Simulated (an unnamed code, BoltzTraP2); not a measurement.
**GeF2 (invented, rutile type): band edges, effective masses and transport**

How do electrons and holes move in GeF2 (invented, rutile type)? Find the band edges, their curvature and the transport coefficients against doping.

Main program and level: unnamed code; DFT PBEsol, scalar-relativistic, plane waves, PAW.

### Step 1. The starting structure

It takes space group P4_2/mnm (No. 136, tetragonal). The conventional cell has a = 4.779 Å, b = 4.779 Å, c = 3.106 Å, α = 90.00°, β = 90.00°, γ = 90.00°. Ge has 6 F at 2.04 to 2.06 Å nearest. Nearest to F lie 3 Ge at 2.04 to 2.06 Å. Farther neighbours and most contacts between anions are not listed.

### Step 2. A first look on a coarse mesh

A coarse mesh with broad smearing shows cheaply whether there is a gap and how far the cell is from rest. The later settings follow from it.

input.yaml

```yaml
crystal:
  lattice:
    - [4.7792, 0.0, 0.0]
    - [0.0, 4.7792, 0.0]
    - [0.0, 0.0, 3.10648]
  atoms:
    - { symbol: Ge, position: [0.0, 0.0, 0.0] }
    - { symbol: Ge, position: [0.5, 0.5, 0.5] }
    - { symbol: F, position: [0.305, 0.305, 0.0] }
    - { symbol: F, position: [0.695, 0.695, 0.0] }
    - { symbol: F, position: [0.805, 0.195, 0.5] }
    - { symbol: F, position: [0.195, 0.805, 0.5] }
kpoints:
  mp_grid: { grid: [4, 4, 6] }
hamiltonian:
  xc: pbesol
scf:
  occupations: { method: gaussian, width: 0.1 }
output:
  forces: true
  stress: true
  eigenvalues: true
```

The run is started by

```bash
> dft run input.yaml --threads 4 --pin off --max-ram 9216MiB --backend cpu --events-out ev --progress --plain --runs-dir out
```

Numbers of over 12 decimals in the logs are rounded to 6 here.

Log:

```text
Engine: dft, x86_64-unknown-linux-gnu
Pseudopotentials: kind: paw
Pseudopotential: Ge, paw, valence charge 14, recommended cutoff 420 eV (normal), Ge.paw
Pseudopotential: F, paw, valence charge 7, recommended cutoff 420 eV (normal), F.paw
Functional definition: PBEsol
  exchange = pbesol_x
  correlation = pbesol_c
Crystal: 6 atoms, lattice volume = 70.954 Å³
Basis set: ecut = 420 eV, 1395 PW (Γ), exchange–correlation on 64×64×48 points (8 copies of the dense FFT grid, shifted against one another)
Bands: 34, of which v1, the nominal top of the filled ones, is band 28 counted from 1 (27 counted from 0)
Symmetry: 16 space group operations
Space group: P42/mnm (ITA 136), of the structure as read, at distance tolerance 4.1e-5 Å
k-points: 24 of 96
Non-local potential: Ge, projectors of the file, l = 0: 2, l = 1: 2, l = 2: 3, l = 3: 1
Non-local potential: F, projectors of the file, l = 0: 2, l = 1: 2, l = 2: 1
PAW form: soft (Blöchl's): semilocal exchange-correlation on the pseudo side does not see the compensation charge
PAW frozen core: Ge, regenerated for the run's functional, and the local potential with it (the file was generated under x = pbe(κ = 0.804, μ = 0.219515), c = pbe(β = 0.066725))
PAW frozen core: F, regenerated for the run's functional, and the local potential with it (the file was generated under x = pbe(κ = 0.804, μ = 0.219515), c = pbe(β = 0.066725))
PAW one-centre angular grid: Ge, 590 points (default); XC on 64 Gauss nodes
PAW one-centre angular grid: F, 110 points (default); XC on 64 Gauss nodes
Initial density: superposition of atomic densities (neutral atoms: chi_scale 0, normalization atom), corrected by the library's trained network
Initial wavefunctions: pseudopotential atomic-orbital guess
Functional: x = pbesol(κ = 0.804, μ = 0.123457), c = pbesol(β = 0.046)
SCF iter   1: F=—  HF=-11706.838338 eV  |F-HF|=—  |Δ(HF+E_count)|=         —  Δρ=1.55e-2  dr2=1.05e-1  ethr=1.77e-3  ⟨swp⟩=5.2  Hψ=2966  notcnv=0
preconditioner: auto → Resta (q_TF=auto, 2.623 Å⁻¹)  ε∞=3.4  [insulator: Δε(μ)=1.691 eV  Ē_g=21.150 eV  σ=0.100 eV  W_gap=1.00  n_scr=18 (ndim 8)  ℏωp=33.0 eV  f_vac=0.117  D(μ)=0.00/eV (n_scr^D=0)  ε∞_Penn≈3.4]
SCF iter   2: F=—  HF=-11706.808294 eV  |F-HF|=—  |Δ(HF+E_count)|=   3.00e-2  Δρ=3.37e-3  dr2=2.18e-3  ethr=1.87e-4  ⟨swp⟩=2.1  Hψ=1437  notcnv=0  defer=41
SCF iter   3: F=—  HF=-11706.808227 eV  |F-HF|=—  |Δ(HF+E_count)|=   6.68e-5  Δρ=1.48e-3  dr2=5.71e-4  ethr=3.90e-6  ⟨swp⟩=2.3  Hψ=1225  notcnv=0  defer=17
automatic band count: iteration 3 solves 33 bands in place of 34: the levels show a gap, and the empty bands left out lie too high to hold charge; the band table lists the bands solved (type scf.n_extra_bands for more)
SCF iter   4: F=—  HF=-11706.808383 eV  |F-HF|=—  |Δ(HF+E_count)|=   1.56e-4  Δρ=3.02e-4  dr2=3.56e-5  ethr=1.02e-6  ⟨swp⟩=2.1  Hψ=1147  notcnv=0  defer=17
SCF iter   5: F=—  HF=-11706.808416 eV  |F-HF|=—  |Δ(HF+E_count)|=   3.30e-5  Δρ=8.81e-5  dr2=4.73e-6  ethr=6.35e-8  ⟨swp⟩=2.0  Hψ=1442  notcnv=0  defer=17
SCF iter   6: F=-11706.808422 eV  HF=-11706.808422 eV  |F-HF|=1.13e-7  |Δ(HF+E_count)|=   5.74e-6  Δρ=1.26e-5  dr2=9.74e-8  ethr=1.79e-10  ⟨swp⟩=6.4  Hψ=3784  notcnv=0
SCF 1 converged in 6 iterations: F = -11706.808422 eV  dr2 = 9.74e-8
  greatest PAW one-centre occupation: 0.999 electrons in one spin orbital (limit 2), on the Ge atom at site 0 (counted from 0), in its partial waves of l = 2
SCF converged after 6 iterations
Free energy (F): -11706.808422 eV
Harris-Foulkes:  -11706.808422 eV  (|F-HF|=1.13e-7)
Internal energy: -11706.808422 eV  (E = F + TS)
E sigma→0 (E₀):  -11706.808422 eV
Fermi energy:    10.408737 eV
--- Per-component energies (eV) ---
  E_band       = -384.679993
  E_kinetic    = 1060.954782
  E_local      = -6856.583942  (includes V_loc(G=0)·N_el)
  E_nonlocal   = 1124.193454
  E_hartree    = 2843.031542
  E_xc         = -470.122848
  E_vxc        = -541.852377  (∫ρ·V_xc dr)
  E_paw        = -4715.844224  (= ΣΔE_a)
  E_vpaw       = -857.458237  (= ΣTr[D̂ρ^β])
  E_aug_tail   = 0.008454  (compensation charges beyond the density's cutoff)
  E_ewald      = -4694.451284
  E_core_change = 2.005643  (= ΣΔE_core)
  E_smearing   = -0.000000  (= −TS)
  E_closure    = 0.000000  (closes the sum)
  Σ components = -11706.808422   (vs F -11706.808422, Δ=0.00e0)
--- Forces (eV/Å), atoms counted from 1 ---
  atom   1  Ge     0.00000000    -0.00000000     0.00000000
  atom   2  Ge     0.00000000     0.00000000     0.00000000
  atom   3  F     -0.73965707    -0.73965707     0.00000000
  atom   4  F      0.73965707     0.73965707     0.00000000
  atom   5  F     -0.73965707     0.73965707     0.00000000
  atom   6  F      0.73965707    -0.73965707     0.00000000
  max |Σ_I F_I| component: 1.11e-16 eV/Å
--- Stress (GPa, compression-positive) ---
       35.510967       0.000000       0.000000
        0.000000      35.510967       0.000000
        0.000000       0.000000      49.485575
  P = ⅓ Tr σ = 40.1692 GPa (401.692 kbar)
--- Band table (eV; the first three rows and the last of 24) ---
  k-point 0: bands = [... 24 lower, 3.1442, 3.5712, 3.8228, 9.3375, 11.2985, 11.2985, 15.3489, 15.5261, ... 1 higher]
  k-point 1: bands = [... 24 lower, 3.1022, 3.4536, 5.3576, 9.5189, 12.1094, 12.1094, 14.1893, 15.5375, ... 1 higher]
  k-point 2: bands = [... 24 lower, 2.9027, 3.1029, 7.2050, 9.4462, 13.3732, 13.7195, 13.7195, 14.7952, ... 1 higher]
  k-point 23: bands = [... 24 lower, 3.0140, 3.0140, 7.8066, 7.8066, 13.6648, 13.6648, 14.2943, 14.2943, ... 1 higher]
```

The job ended after 0.53 s (4 threads of Intel Xeon 6975P-C (Granite Rapids), shared host; peak memory 0.41 GiB).

A gap read on the k-mesh alone can miss the band edges.

This step gave:

```
free energy                         : -11706.8084 eV
pressure                            : 40.17 GPa
energy per atom                     : -1951.1347 eV
volume per atom                     : 11.83 Å³
VBM k                               : 0, 0, 0.1667
CBM k                               : 0, 0, 0
gap on the ground-state mesh        : 1.780 eV
direct gap on the ground-state mesh : 1.961 eV
```

Force by atom:

```
atom  x (eV/Å)  y (eV/Å)  z (eV/Å)  size
 Ge1      0.00      0.00      0.00  0.00
 Ge2      0.00      0.00      0.00  0.00
  F3     -0.74     -0.74      0.00  1.05
  F4      0.74      0.74      0.00  1.05
  F5     -0.74      0.74      0.00  1.05
  F6      0.74     -0.74      0.00  1.05
```

The cell starts compressed (40.2 GPa), and the mesh shows a gap of 1.78 eV.

### Step 3. Rough relaxation

The start is far from rest, so a rough relaxation on the coarse mesh comes first.

input.yaml: that of step 2 with these lines changed.

```diff
@@ -22 +22,6 @@
   eigenvalues: true
+relax:
+  adjacent_minimum: "off"
+  f_tol: 0.05
+  max_steps: 80
+  cell: { stress_tol: 0.5 }
```

Log:

```text
[...]
Crystal: 6 atoms, lattice volume = 70.954 Å³
Basis set: ecut = 420 eV, 1395 PW (Γ), exchange–correlation on 64×64×48 points (8 copies of the dense FFT grid, shifted against one another)
Bands: 34, of which v1, the nominal top of the filled ones, is band 28 counted from 1 (27 counted from 0)
Symmetry: 16 space group operations
[...]
k-points: 24 of 96
[...]
SCF iter   1: F=—  HF=-11706.838338 eV  |F-HF|=—  |Δ(HF+E_count)|=         —  Δρ=1.55e-2  dr2=1.05e-1  ethr=1.77e-3  ⟨swp⟩=5.2  Hψ=2966  notcnv=0
[...]
SCF iter   6: F=-11706.808422 eV  HF=-11706.808422 eV  |F-HF|=1.13e-7  |Δ(HF+E_count)|=   5.74e-6  Δρ=1.26e-5  dr2=9.75e-8  ethr=1.79e-10  ⟨swp⟩=7.2  Hψ=3849  notcnv=0
SCF 1 converged in 6 iterations: F = -11706.808422 eV  dr2 = 9.75e-8
[...]
relax step   1: F+E_penalty+E_count = -11706.80842208 eV  Δ(F+E_penalty+E_count) = +0.000e0 eV  max|allowed force component| = 7.397e-1 eV/Å  Δτ_max = 0.0000 Å  P = +40.169 GPa  Ω = 70.954 Å³  (6 SCF iters, dr2 threshold 1.00e-7 eV, accepted)
Crystal: 6 atoms, lattice volume = 80.675 Å³
Basis set: ecut = 420 eV, 1575 PW (Γ), exchange–correlation on 64×64×48 points (8 copies of the dense FFT grid, shifted against one another)
[...]
iter 1 solved again at ethr=3.27e-4 eV; its pass at ethr=3.10e-3 eV (dr2=1.83e-1 eV) is discarded
[...]
SCF iter   7: F=-11708.392788 eV  HF=-11708.392788 eV  |F-HF|=3.30e-7  |Δ(HF+E_count)|=   1.43e-5  Δρ=1.44e-5  dr2=1.61e-7  ethr=1.07e-9  ⟨swp⟩=6.0  Hψ=3945  notcnv=0
SCF 2 converged in 7 iterations: F = -11708.392788 eV  dr2 = 1.61e-7
[...]
relax step   2: F+E_penalty+E_count = -11708.39278820 eV  Δ(F+E_penalty+E_count) = -1.584e0 eV  max|allowed force component| = 3.256e-1 eV/Å  Δτ_max = 0.0070 Å  P = +14.128 GPa  Ω = 80.675 Å³  energy of the carried Pulay correction = -4.037e-2 eV  (7 SCF iters, dr2 threshold 6.00e-7 eV, accepted)
Crystal: 6 atoms, lattice volume = 87.068 Å³
Basis set: ecut = 420 eV, 1683 PW (Γ), exchange–correlation on 64×64×48 points (8 copies of the dense FFT grid, shifted against one another)
[...]
SCF iter   7: F=-11708.704649 eV  HF=-11708.704649 eV  |F-HF|=8.10e-8  |Δ(HF+E_count)|=   4.88e-6  Δρ=6.43e-6  dr2=3.95e-8  ethr=1.07e-9  ⟨swp⟩=5.2  Hψ=3197  notcnv=0
SCF 3 converged in 7 iterations: F = -11708.704649 eV  dr2 = 3.95e-8
relax step   3: F+E_penalty+E_count = -11708.70464861 eV  Δ(F+E_penalty+E_count) = -3.119e-1 eV  max|allowed force component| = 1.373e-1 eV/Å  Δτ_max = 0.0063 Å  P = +2.183 GPa  Ω = 87.068 Å³  energy of the carried Pulay correction = -6.424e-2 eV  (7 SCF iters, dr2 threshold 6.00e-7 eV, accepted)
[...]
relax step   4: F+E_penalty+E_count = -11708.71477782 eV  Δ(F+E_penalty+E_count) = -1.013e-2 eV  max|allowed force component| = 8.467e-2 eV/Å  Δτ_max = 0.0049 Å  P = +0.015 GPa  Ω = 88.337 Å³  energy of the carried Pulay correction = -6.875e-2 eV  (6 SCF iters, dr2 threshold 6.00e-7 eV, accepted)
[...]
relax step   5: F+E_penalty+E_count = -11708.72037059 eV  Δ(F+E_penalty+E_count) = -5.593e-3 eV  max|allowed force component| = 1.787e-2 eV/Å  Δτ_max = 0.0206 Å  P = +0.231 GPa  Ω = 88.030 Å³  energy of the carried Pulay correction = -6.767e-2 eV  (5 SCF iters, dr2 threshold 6.00e-7 eV, accepted)
[...]
relax step   6: F+E_penalty+E_count = -11708.99720615 eV  Δ(F+E_penalty+E_count) = -2.768e-1 eV  max|allowed force component| = 2.348e-2 eV/Å  Δτ_max = 0.0000 Å  P = +4.967 GPa  Ω = 88.030 Å³  stress off target by 5.55e0 GPa  SCF on the basis re-selected at this cell (its energy is not comparable with the rows above)  (7 SCF iters)
[...]
relax step   7: F+E_penalty+E_count = -11709.05361023 eV  Δ(F+E_penalty+E_count) = -5.640e-2 eV  max|allowed force component| = 2.198e-3 eV/Å  Δτ_max = 0.0204 Å  P = +0.873 GPa  Ω = 91.988 Å³  energy of the carried Pulay correction = -1.777e-2 eV  (7 SCF iters, dr2 threshold 6.00e-7 eV, accepted)
[...]
relax step   8: F+E_penalty+E_count = -11709.05084228 eV  Δ(F+E_penalty+E_count) = +2.768e-3 eV  max|allowed force component| = 6.597e-4 eV/Å  Δτ_max = 0.0008 Å  P = +0.021 GPa  Ω = 92.949 Å³  energy of the carried Pulay correction = -2.321e-2 eV  (5 SCF iters, dr2 threshold 6.00e-7 eV, accepted)
[...]
SCF iter   7: F=-11709.076438 eV  HF=-11709.076438 eV  |F-HF|=2.98e-10  |Δ(HF+E_count)|=   4.36e-8  Δρ=4.41e-7  dr2=9.22e-11  ethr=1.07e-11  ⟨swp⟩=2.2  Hψ=2825  notcnv=0
SCF 9 converged in 7 iterations: F = -11709.076438 eV  dr2 = 9.22e-11
relax step   9: F+E_penalty+E_count = -11709.07643772 eV  Δ(F+E_penalty+E_count) = -2.560e-2 eV  max|allowed force component| = 1.944e-4 eV/Å  Δτ_max = 0.0000 Å  P = +0.153 GPa  Ω = 92.949 Å³  stress off target by 1.89e-1 GPa  SCF on the basis re-selected at this cell (its energy is not comparable with the rows above)  (7 SCF iters)
[...]
SCF converged after 7 iterations
Free energy (F): -11709.076438 eV
[...]
Internal energy: -11709.076438 eV  (E = F + TS)
E sigma→0 (E₀):  -11709.076438 eV
Fermi energy:    5.694910 eV
[...]
--- Forces (eV/Å), atoms counted from 1 ---
  atom   1  Ge    -0.00000000    -0.00000000     0.00000000
  atom   2  Ge    -0.00000000     0.00000000     0.00000000
  atom   3  F      0.00019441     0.00019441     0.00000000
  atom   4  F     -0.00019441    -0.00019441     0.00000000
  atom   5  F      0.00019441    -0.00019441     0.00000000
  atom   6  F     -0.00019441     0.00019441     0.00000000
  max |Σ_I F_I| component: 0.00e0 eV/Å
--- Stress (GPa, compression-positive) ---
        0.134789       0.000000       0.000000
        0.000000       0.134789       0.000000
        0.000000       0.000000       0.188971
  P = ⅓ Tr σ = 0.1528 GPa (1.528 kbar)
--- Band table (eV; the first three rows and the last of 24) ---
  k-point 0: bands = [... 24 lower, 0.7691, 0.7691, 1.0696, 4.2164, 7.0856, 7.0856, 9.8859, 10.5073, ... 2 higher]
  k-point 1: bands = [... 24 lower, 0.7324, 0.9919, 1.2627, 4.3042, 7.6633, 7.6633, 9.2562, 10.4923, ... 2 higher]
  k-point 2: bands = [... 24 lower, 0.6112, 0.7643, 2.5692, 4.2184, 8.6347, 8.8695, 8.8695, 9.5712, ... 2 higher]
  k-point 23: bands = [... 24 lower, 0.7173, 0.7173, 3.0037, 3.0037, 9.0689, 9.0689, 9.3390, 9.3390, ... 2 higher]
--- Relaxed structure (7 steps of the walk, 7 accepted, 2 SCFs on fresh bases) ---
  F+E_penalty+E_count = -11709.07643772 eV   max|allowed force component| = 1.944e-4 eV/Å   (the final SCF, on the basis selected at the relaxed cell)
  cell:  # Å, volume = 92.9491 Å³
    - [5.161423, 0, 0.0]
    - [0, 5.161423, 0.0]
    - [0.0, 0.0, 3.489042]
  atoms:
    - { symbol: Ge, position: [0, 0, 0.0] }
    - { symbol: Ge, position: [0.500000, 0.500000, 0.500000] }
    - { symbol: F, position: [0.302387, 0.302387, 0.0] }
    - { symbol: F, position: [0.697613, 0.697613, 0.0] }
    - { symbol: F, position: [0.802387, 0.197613, 0.500000] }
    - { symbol: F, position: [0.197613, 0.802387, 0.500000] }
```

Run time: 5.8 s. Hardware: 4 threads; peak memory 0.47 GiB; 20 s of CPU time.

Step by step:

```
step  energy less that of the first step (eV)  largest force component (eV/Å)  pressure (GPa)  volume (Å³)
   1                                   0.0000                          0.7397           40.17        70.95
   2                                  -1.5844                          0.3256           14.13        80.67
   3                                  -1.8962                          0.1373            2.18        87.07
   4                                  -1.9064                          0.0847            0.02        88.34
   5                                  -1.9119                          0.0179            0.23        88.03
  6*                                  -2.1888                          0.0235            4.97        88.03
   7                                  -2.2452                          0.0022            0.87        91.99
   8                                  -2.2424                          0.0007            0.02        92.95
  9*                                  -2.2680                          0.0002            0.15        92.95
```

Relaxation steps marked * repeat the geometry before them on a plane-wave basis chosen anew for their cell, so energy and pressure can jump there.

The run keeps the 16 symmetry operations that it works with, so distortions that break them were not tested.

```
     cell as run  before  after   change
           a (Å)   4.779  5.161   +8.0 %
           b (Å)   4.779  5.161   +8.0 %
           c (Å)   3.106  3.489  +12.3 %
volume (Å³/atom)   11.83  15.49  +31.0 %
```

The atoms that moved most (Å, as changes of fractional coordinates times the final cell):

```
atom      dx      dy     dz  length
  F3  -0.013  -0.013  0.000   0.019
  F5  -0.013   0.013  0.000   0.019
  F6   0.013  -0.013  0.000   0.019
  F4   0.013   0.013  0.000   0.019
```

The relaxed structure:

```xyz
6
Lattice="5.1614 0.0000 0.0000 0.0000 5.1614 0.0000 0.0000 0.0000 3.4890" Properties=species:S:1:pos:R:3 pbc="T T T"
Ge    0.0000    0.0000    0.0000
Ge    2.5807    2.5807    1.7445
F     1.5607    1.5607    0.0000
F     3.6007    3.6007    0.0000
F     4.1415    1.0200    1.7445
F     1.0200    4.1415    1.7445
```

Numbers from this step:

- free energy: -11709.0764 eV
- pressure: 0.1528 GPa
- energy per atom: -1951.5127 eV
- volume per atom: 15.49 Å³
- gap on the ground-state mesh: 2.781 eV
- direct gap on the ground-state mesh: 2.869 eV

The relaxation ends with a largest force component of 1.9e-4 eV/Å and a pressure of 0.15 GPa.

### Step 4. Relaxing the structure

Gaps and masses hang on the geometry, which is therefore relaxed at this level first.

input.yaml

```yaml
crystal:
  lattice:
    - [5.1614230503, 0.0, 0.0]
    - [0.0, 5.1614230503, 0.0]
    - [0.0, 0.0, 3.4890419255]
  atoms:
    - { symbol: Ge, position: [0.0, 0.0, 0.0] }
    - { symbol: Ge, position: [0.5, 0.5, 0.5] }
    - { symbol: F, position: [0.3023873254, 0.3023873254, 0.0] }
    - { symbol: F, position: [0.6976126746, 0.6976126746, 0.0] }
    - { symbol: F, position: [0.8023873254, 0.1976126746, 0.5] }
    - { symbol: F, position: [0.1976126746, 0.8023873254, 0.5] }
kpoints:
  mp_grid: { grid: [6, 6, 8] }
hamiltonian:
  xc: pbesol
scf:
  occupations: { method: gaussian, width: 0.02 }
output:
  forces: true
  stress: true
  eigenvalues: true
relax:
  adjacent_minimum: "off"
  f_tol: 0.005
  max_steps: 80
  cell: { stress_tol: 0.05 }
```

Log:

```text
[...]
Crystal: 6 atoms, lattice volume = 92.949 Å³
Basis set: ecut = 420 eV, 1835 PW (Γ), exchange–correlation on 72×72×48 points (8 copies of the dense FFT grid, shifted against one another)
Bands: 34, of which v1, the nominal top of the filled ones, is band 28 counted from 1 (27 counted from 0)
Symmetry: 16 space group operations
[...]
k-points: 50 of 288
[...]
cell:  # Å, volume = 93.0927 Å³
    - [5.163289, 0, 0]
    - [0, 5.163289, 0]
    - [0, 0, 3.491905]
  atoms:
    - { symbol: Ge, position: [0, 0, 0] }
    - { symbol: Ge, position: [0.5, 0.5, 0.500000] }
    - { symbol: F, position: [0.302434, 0.302434, 0] }
    - { symbol: F, position: [0.697566, 0.697566, 0] }
    - { symbol: F, position: [0.802434, 0.197566, 0.500000] }
    - { symbol: F, position: [0.197566, 0.802434, 0.500000] }
[key lines of the parts left out:]
SCF converged after 6 iterations
Free energy (F): -11709.076560 eV
Fermi energy:    5.676870 eV
P = ⅓ Tr σ = 0.0281 GPa (0.281 kbar)
```

Elapsed: 3.9 s, on 4 threads; peak memory 0.52 GiB; 14 s of CPU time.

Little changed from the start: no atom moved by 0.005 Å and no cell edge by 0.1 %.

Numbers from this step:

```yaml
free_energy: -11709.0766 eV
pressure: 0.02805 GPa
energy_per_atom: -1951.5128 eV
volume_per_atom: 15.52 Å³
vbm_k: 0, 0, 0.25
gap_on_the_ground_state_mesh: 2.775 eV
direct_gap_on_the_ground_state_mesh: 2.875 eV
```

(Continued in part 2 of 4.)

[Launcher and loader lines and one remark on files are left out of these logs.]

[Logs are printed without paths, hosts, clocks, repeated set-up lines and the standing remarks that a program may print on its own settings, such as how far it seeks lower states.]

[Hosts, paths, dates, database ids (printed as entryN), source tags and the programs' standing remarks are cut or masked in the printed files.]
